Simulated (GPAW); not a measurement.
# 2H-NbSSe monolayer in an electric field

How does 2H-NbSSe monolayer screen a perpendicular field?

Main program and level: GPAW 26.7.0; GPAW, PAW setups; layer in a repeated cell with vacuum, relaxation of atoms and in-plane cell, in the first sound run; inputs show where later runs differ.

This is a report of a sequence of runs, with most program output left out.

### Step 1. The starting structure

The cell holds 3 atoms: 1 Se, 1 Nb and 1 S. Its edges and angles: a = 3.405 Å, b = 3.405 Å, c = 17.463 Å, α = 90.0°, β = 90.0°, γ = 120.0°. Vacuum lies along c.

### Step 2. Relaxing the atoms

Forces are removed first; all later runs use this geometry.

Contents of run.py:

```python
import json
import numpy as np
from ase import Atoms
from ase.filters import FrechetCellFilter
from ase.optimize import BFGS
from gpaw import GPAW, PW

slab = Atoms(
    ['Se', 'Nb', 'S'],
    positions=[
        [-0.00000, 1.96588, 7.00000],
        [0.00000, 0.00000, 8.84492],
        [-0.00000, 1.96588, 10.46277]],
    cell=[[3.405, 0.0, 0.0], [-1.7025, 2.94882, 0.0], [0.0, 0.0, 17.4628]],
    pbc=[True, True, True])

slab.calc = GPAW(mode=PW(600), xc='PBE', kpts={'size': (9, 9, 1), 'gamma': True},
                 occupations={'name': 'fermi-dirac', 'width': 0.05}, nbands='160%',
                 convergence={'density': 1e-05}, maxiter=200,
                 symmetry={'tolerance': 1e-3}, txt='slab.txt')
result = {}
# The in-plane cell is free; stress needs a cell that repeats along all three vectors
path = []
opt = BFGS(FrechetCellFilter(slab, mask=[1, 1, 0, 0, 0, 1]), maxstep=0.2)
opt.attach(lambda: path.append((slab.get_potential_energy(), slab.positions.tolist(), slab.get_forces().tolist())))
result['relaxed'] = bool(opt.run(fmax=0.02, steps=45))
result['path'] = path
result['cell'] = slab.cell.tolist()
print('in-plane lattice', slab.cell.cellpar().round(4)[[0, 1, 5]])
energy = slab.get_potential_energy()
fermi = slab.calc.get_fermi_level()
v = slab.calc.get_electrostatic_potential().mean((0, 1)) - fermi
n = slab.calc.get_pseudo_density().mean((0, 1))
L = slab.cell[2, 2]
z = np.arange(len(v)) * L / len(v)
low, high = slab.positions[:, 2].min(), slab.positions[:, 2].max()
below, above = np.interp([low - 4.8, high + 4.8], z, v)
slopes = [np.interp(x, z, np.gradient(v, z)) for x in (low - 4.8, high + 4.8)]
eps = np.array([[slab.calc.get_eigenvalues(k, s) for k in range(len(slab.calc.get_ibz_k_points()))]
                for s in range(slab.calc.get_number_of_spins())]) - fermi
top, bottom = eps[eps < 0].max(), eps[eps > 0].min()
dipole = slab.get_dipole_moment()[2]
print(f'energy {energy:.4f} eV, Fermi level {fermi:.4f} eV, dipole {dipole:.5f} e A')
print(f'potential 4.8 A off the faces, from the Fermi level: lower {below:.4f} eV, upper {above:.4f} eV')
print(f'slope of the potential there: lower {slopes[0]:.5f}, upper {slopes[1]:.5f} eV/A')
print(f'nearest levels on the mesh: {top:.4f} and {bottom:.4f} eV')
print('magnetic moment', round(slab.get_magnetic_moment(), 3))
result.update(energy=energy, fermi=fermi, dipole=dipole, below=below, above=above, slopes=slopes, edges=[top, bottom],
              z=z.tolist(), v=v.tolist(), n=n.tolist(), positions=slab.positions.tolist(),
              forces=slab.get_forces(apply_constraint=False).tolist(), moments=slab.get_magnetic_moments().tolist())
json.dump(result, open('result.json', 'w'))
```

Launch:

```bash
$ OMP_NUM_THREADS=1 OPENBLAS_NUM_THREADS=1 python run.py
```

Run time: 3 min. Hardware: 1 thread of Arm Neoverse V1, shared host; peak memory 0.3 GiB.

This step gave:

```
dipole along the normal                    : -0.01812 e·Å
levels nearest the Fermi level on the mesh : -0.08779, 0.05925 eV from the Fermi level
```

Electrostatic potential energy of an electron (without an applied field's), less the Fermi level, planar mean against z:

| z (Å) | electrostatic potential energy of an electron (without an applied field's), less the Fermi level, planar mean (eV) |
| --- | --- |
| 0 | 5.74 |
| 1 | 5.73 |
| 2 | 5.71 |
| 3 | 5.69 |
| 4 | 5.67 |
| 5 | 5.56 |
| 6 | 3.84 |
| 7 | -16.9 |
| 8 | -4.24 |
| 9 | -17.9 |
| 10 | -9.57 |
| 11 | 0.349 |
| 12 | 5.61 |
| 13 | 5.82 |
| 14 | 5.81 |
| 15 | 5.79 |
| 16 | 5.77 |
| 17 | 5.75 |

The pseudo valence density, planar mean by z:

| z (Å) | pseudo valence density, planar mean (e/Å³) |
| --- | --- |
| 3 | 1.1e-5 |
| 4 | 2.2e-4 |
| 5 | 0.00446 |
| 6 | 0.0901 |
| 7 | 0.240 |
| 8 | 0.384 |
| 9 | 1.07 |
| 10 | 0.454 |
| 11 | 0.245 |
| 12 | 0.0136 |
| 13 | 5.5e-4 |
| 14 | 2.4e-5 |

The relaxation lowered the energy of the cell by 0.188 eV (energies extrapolated to zero smearing; the optimiser's log prints free energies). The largest force left on a free atom is 0.014 eV/Å.

### Step 3. The slab's potential

With the geometry fixed, the planar mean of the potential gives the vacuum level on each side.

This step: GPAW, PAW setups; slab in vacuum (GPAW 26.7.0).

The cell differs from the one that the last finished run ended in (c 17.463 → 17.228 Å).

Edit run.py of step 2 so:

```diff
@@ -3,4 +3,2 @@
 from ase import Atoms
-from ase.filters import FrechetCellFilter
-from ase.optimize import BFGS
 from gpaw import GPAW, PW
@@ -10,21 +8,14 @@
     positions=[
-        [-0.00000, 1.96588, 7.00000],
-        [0.00000, 0.00000, 8.84492],
-        [-0.00000, 1.96588, 10.46277]],
-    cell=[[3.405, 0.0, 0.0], [-1.7025, 2.94882, 0.0], [0.0, 0.0, 17.4628]],
-    pbc=[True, True, True])
+        [-0.00000, 1.96903, 7.00000],
+        [-0.00000, -0.00000, 8.72835],
+        [-0.00000, 1.96903, 10.22757]],
+    cell=[[3.41046, -0.0, 0.0], [-1.70523, 2.95355, 0.0], [0.0, 0.0, 17.2276]],
+    pbc=[True, True, False])
 
-slab.calc = GPAW(mode=PW(600), xc='PBE', kpts={'size': (9, 9, 1), 'gamma': True},
+slab.calc = GPAW(mode=PW(400), xc='PBE', kpts={'size': (9, 9, 1), 'gamma': True},
                  occupations={'name': 'fermi-dirac', 'width': 0.05}, nbands='160%',
                  convergence={'density': 1e-05}, maxiter=200,
+                 poissonsolver={'dipolelayer': 'xy'},
                  symmetry={'tolerance': 1e-3}, txt='slab.txt')
 result = {}
-# The in-plane cell is free; stress needs a cell that repeats along all three vectors
-path = []
-opt = BFGS(FrechetCellFilter(slab, mask=[1, 1, 0, 0, 0, 1]), maxstep=0.2)
-opt.attach(lambda: path.append((slab.get_potential_energy(), slab.positions.tolist(), slab.get_forces().tolist())))
-result['relaxed'] = bool(opt.run(fmax=0.02, steps=45))
-result['path'] = path
-result['cell'] = slab.cell.tolist()
-print('in-plane lattice', slab.cell.cellpar().round(4)[[0, 1, 5]])
 energy = slab.get_potential_energy()
```

Run time: 14 s. Hardware: 1 thread; peak memory 0.17 GiB.

This step gave:

| Item | Value |
| --- | --- |
| dipole along the normal | -0.01259 e·Å |
| levels nearest the Fermi level on the mesh | -0.08801, 0.05924 eV from the Fermi level |
| upper work function | 5.860 eV |
| lower work function | 5.633 eV |

Electrostatic potential energy of an electron (without an applied field's), less the Fermi level, planar mean against z:

| z (Å) | electrostatic potential energy of an electron (without an applied field's), less the Fermi level, planar mean (eV) |
| --- | --- |
| 0.0 | 5.75 |
| 0.5 | 5.63 |
| 1.0 | 5.63 |
| 1.5 | 5.63 |
| 2.0 | 5.63 |
| 2.5 | 5.63 |
| 3.0 | 5.63 |
| 3.5 | 5.63 |
| 4.0 | 5.63 |
| 4.5 | 5.61 |
| 5.0 | 5.51 |
| 5.5 | 5.07 |
| 6.0 | 3.07 |
| 6.5 | -5.03 |
| 7.0 | -18.4 |
| 7.5 | -7.09 |
| 8.0 | -5.36 |
| 8.5 | -16.5 |
| 9.0 | -15.6 |
| 9.5 | -6.09 |
| 10.0 | -12.4 |
| 10.5 | -9.55 |
| 11.0 | 1.98 |
| 11.5 | 5.07 |
| 12.0 | 5.70 |
| 12.5 | 5.83 |
| 13.0 | 5.85 |
| 13.5 | 5.86 |
| 14.0 | 5.86 |
| 14.5 | 5.86 |
| 15.0 | 5.86 |
| 15.5 | 5.86 |
| 16.0 | 5.86 |
| 16.5 | 5.86 |
| 17.0 | 5.82 |

Pseudo valence density, planar mean against z:

| z (Å) | pseudo valence density, planar mean (e/Å³) |
| --- | --- |
| 3 | 1.5e-5 |
| 4 | 3.2e-4 |
| 5 | 0.00647 |
| 6 | 0.123 |
| 7 | 0.239 |
| 8 | 0.412 |
| 9 | 0.913 |
| 10 | 0.428 |
| 11 | 0.191 |
| 12 | 0.00945 |
| 13 | 3.8e-4 |
| 14 | 1.5e-5 |

The potential is flat to 1.3e-4 eV/Å where it is read, so the vacuum is wide enough.

### Step 4. Field on

A uniform field along the normal polarises the slab; the atoms stay fixed, so this is the electronic response alone.

Edit run.py of step 3 so:

```diff
@@ -4,2 +4,3 @@
 from gpaw import GPAW, PW
+from gpaw.external import ConstantElectricField
 
@@ -18,2 +19,3 @@
                  poissonsolver={'dipolelayer': 'xy'},
+                 external=ConstantElectricField(-0.2, [0, 0, 1]),
                  symmetry={'tolerance': 1e-3}, txt='slab.txt')
```

Wall time 39 s (1 thread); peak memory 0.24 GiB.

Numbers from this step:

| Property | Result |
| --- | --- |
| dipole along the normal | -0.07192 e·Å |
| levels nearest the Fermi level on the mesh | -0.08640, 0.06022 eV from the Fermi level |
| potential below the slab, the applied field's own ramp left out | 5.092 eV from the Fermi level |
| potential above the slab, the applied field's own ramp left out | 6.384 eV from the Fermi level |

Electrostatic potential energy of an electron (without an applied field's), less the Fermi level, planar mean against z:

| z (Å) | electrostatic potential energy of an electron (without an applied field's), less the Fermi level, planar mean (eV) |
| --- | --- |
| 0 | 5.74 |
| 1 | 5.09 |
| 2 | 5.09 |
| 3 | 5.09 |
| 4 | 5.09 |
| 5 | 4.98 |
| 6 | 2.60 |
| 7 | -18.7 |
| 8 | -5.48 |
| 9 | -15.5 |
| 10 | -12.2 |
| 11 | 2.43 |
| 12 | 6.21 |
| 13 | 6.38 |
| 14 | 6.38 |
| 15 | 6.38 |
| 16 | 6.38 |
| 17 | 6.15 |

The dipole is now -0.0719 e Å, against -0.013 in the run without a field.

### Step 5. In a field

Edit run.py of step 4 so:

```diff
@@ -19,3 +19,3 @@
                  poissonsolver={'dipolelayer': 'xy'},
-                 external=ConstantElectricField(-0.2, [0, 0, 1]),
+                 external=ConstantElectricField(-0.1, [0, 0, 1]),
                  symmetry={'tolerance': 1e-3}, txt='slab.txt')
```

Wall time 39 s (1 thread); peak memory 0.24 GiB.

This step gave:

| Property | Result |
| --- | --- |
| dipole along the normal | -0.04228 e·Å |
| levels nearest the Fermi level on the mesh | -0.08719, 0.05972 eV from the Fermi level |
| potential below the slab, the applied field's own ramp left out | 5.362 eV from the Fermi level |
| potential above the slab, the applied field's own ramp left out | 6.122 eV from the Fermi level |

The electrostatic potential energy of an electron (without an applied field's), less the Fermi level, planar mean by z:

| z (Å) | electrostatic potential energy of an electron (without an applied field's), less the Fermi level, planar mean (eV) |
| --- | --- |
| 0 | 5.74 |
| 1 | 5.36 |
| 2 | 5.36 |
| 3 | 5.36 |
| 4 | 5.36 |
| 5 | 5.24 |
| 6 | 2.84 |
| 7 | -18.6 |
| 8 | -5.42 |
| 9 | -15.5 |
| 10 | -12.3 |
| 11 | 2.21 |
| 12 | 5.96 |
| 13 | 6.11 |
| 14 | 6.12 |
| 15 | 6.12 |
| 16 | 6.12 |
| 17 | 5.98 |

The dipole is now -0.0423 e Å, against -0.013 in the run without a field.

### Step 6. Field on

Edit run.py of step 5 so:

```diff
@@ -19,3 +19,3 @@
                  poissonsolver={'dipolelayer': 'xy'},
-                 external=ConstantElectricField(-0.1, [0, 0, 1]),
+                 external=ConstantElectricField(-0.05, [0, 0, 1]),
                  symmetry={'tolerance': 1e-3}, txt='slab.txt')
```

Wall time 39 s (1 thread); peak memory 0.24 GiB.

### Step 7. In a field

Edit run.py of step 6 so:

```diff
@@ -19,3 +19,3 @@
                  poissonsolver={'dipolelayer': 'xy'},
-                 external=ConstantElectricField(-0.05, [0, 0, 1]),
+                 external=ConstantElectricField(0.05, [0, 0, 1]),
                  symmetry={'tolerance': 1e-3}, txt='slab.txt')
```

It took 39 s on 1 thread; peak memory 0.24 GiB.

Electrostatic potential energy of an electron (without an applied field's), less the Fermi level, planar mean against z:

| z (Å) | electrostatic potential energy of an electron (without an applied field's), less the Fermi level, planar mean (eV) |
| --- | --- |
| 0.0 | 5.75 |
| 0.5 | 5.77 |
| 1.0 | 5.77 |
| 1.5 | 5.77 |
| 2.0 | 5.77 |
| 2.5 | 5.77 |
| 3.0 | 5.77 |
| 3.5 | 5.77 |
| 4.0 | 5.76 |
| 4.5 | 5.74 |
| 5.0 | 5.64 |
| 5.5 | 5.20 |
| 6.0 | 3.19 |
| 6.5 | -4.93 |
| 7.0 | -18.4 |
| 7.5 | -7.04 |
| 8.0 | -5.34 |
| 8.5 | -16.5 |
| 9.0 | -15.6 |
| 9.5 | -6.14 |
| 10.0 | -12.5 |
| 10.5 | -9.64 |
| 11.0 | 1.87 |
| 11.5 | 4.95 |
| 12.0 | 5.57 |
| 12.5 | 5.70 |
| 13.0 | 5.72 |
| 13.5 | 5.73 |
| 14.0 | 5.73 |
| 14.5 | 5.73 |
| 15.0 | 5.73 |
| 15.5 | 5.73 |
| 16.0 | 5.73 |
| 16.5 | 5.73 |
| 17.0 | 5.74 |

### Step 8. In a field

Edit run.py of step 7 so:

```diff
@@ -19,3 +19,3 @@
                  poissonsolver={'dipolelayer': 'xy'},
-                 external=ConstantElectricField(0.05, [0, 0, 1]),
+                 external=ConstantElectricField(0.1, [0, 0, 1]),
                  symmetry={'tolerance': 1e-3}, txt='slab.txt')
```

It took 39 s on 1 thread; peak memory 0.24 GiB.

The dipole is now 0.0170 e Å, against -0.013 in the run without a field.

### Step 9. Field on

Edit run.py of step 8 so:

```diff
@@ -19,3 +19,3 @@
                  poissonsolver={'dipolelayer': 'xy'},
-                 external=ConstantElectricField(0.1, [0, 0, 1]),
+                 external=ConstantElectricField(0.2, [0, 0, 1]),
                  symmetry={'tolerance': 1e-3}, txt='slab.txt')
```

Run time: 39 s. Hardware: 1 thread; peak memory 0.24 GiB.

The dipole is now 0.0467 e Å, against -0.013 in the run without a field.

### Step 10. In a field

Edit run.py of step 9 so:

```diff
@@ -19,3 +19,3 @@
                  poissonsolver={'dipolelayer': 'xy'},
-                 external=ConstantElectricField(0.2, [0, 0, 1]),
+                 external=ConstantElectricField(0.3, [0, 0, 1]),
                  symmetry={'tolerance': 1e-3}, txt='slab.txt')
```

Elapsed: 40 s, on 1 thread; peak memory 0.24 GiB.

The electrostatic potential energy of an electron (without an applied field's), less the Fermi level, planar mean by z:

| z (Å) | electrostatic potential energy of an electron (without an applied field's), less the Fermi level, planar mean (eV) |
| --- | --- |
| 0 | 5.77 |
| 1 | 6.45 |
| 2 | 6.45 |
| 3 | 6.45 |
| 4 | 6.45 |
| 5 | 6.31 |
| 6 | 3.78 |
| 7 | -18.0 |
| 8 | -5.20 |
| 9 | -15.7 |
| 10 | -12.8 |
| 11 | 1.32 |
| 12 | 4.94 |
| 13 | 5.08 |
| 14 | 5.08 |
| 15 | 5.08 |
| 16 | 5.08 |
| 17 | 5.33 |

The dipole is now 0.0764 e Å, against -0.013 in the run without a field.

### Step 11. The series

The members are put on one axis.

This step: induced dipole against applied field (GPAW 26.7.0).

Dipole along the normal against field:

| field (V/Å) | dipole along the normal (e·Å) |
| --- | --- |
| -0.200 | -0.0719 |
| -0.100 | -0.0423 |
| -0.050 | -0.0275 |
| 0.000 | -0.0126 |
| 0.050 | 0.00220 |
| 0.100 | 0.0170 |
| 0.200 | 0.0467 |
| 0.300 | 0.0764 |

### Step 12. Summary of results

- work function, upper and lower face: 5.860 and 5.633 eV
- dipole along the normal: -0.0126 e Å
- induced dipole per field: 0.297 e Å per V/Å
- out-of-plane polarisability per area, α/(ε0 A): 5.33 Å

In words: The field induces 0.297 e Å per V/Å, a polarisable thickness α/(ε0 A) of 5.33 Å beside 3.23 Å between the outermost nuclei. A perfect conductor would give the distance between its two image planes; a dielectric of thickness t gives t(1 - 1/ε). The two faces differ by 0.23 eV, the step that the slab's dipole makes (e p/(ε0 A) gives 0.23 eV), so the dipole layer is needed. The induced dipole is linear in the field over this range. The relaxation of atoms and cell ran in a fully periodic cell without the dipole layer, so the atoms of this polar layer felt a small spurious field. The cell holds an odd number of electrons, so without spin polarisation it must come out metallic and without a moment, whatever its true state. The layer's cell and atoms come from the relaxation; spin-orbit coupling and temperature are left out.

[Logs are printed without paths, hosts, clocks, repeated set-up lines and the standing remarks that a program may print on its own settings, such as how far it seeks lower states.]

[Hosts, paths, dates, database ids (printed as entryN), source tags and the programs' standing remarks are cut or masked in the printed files.]
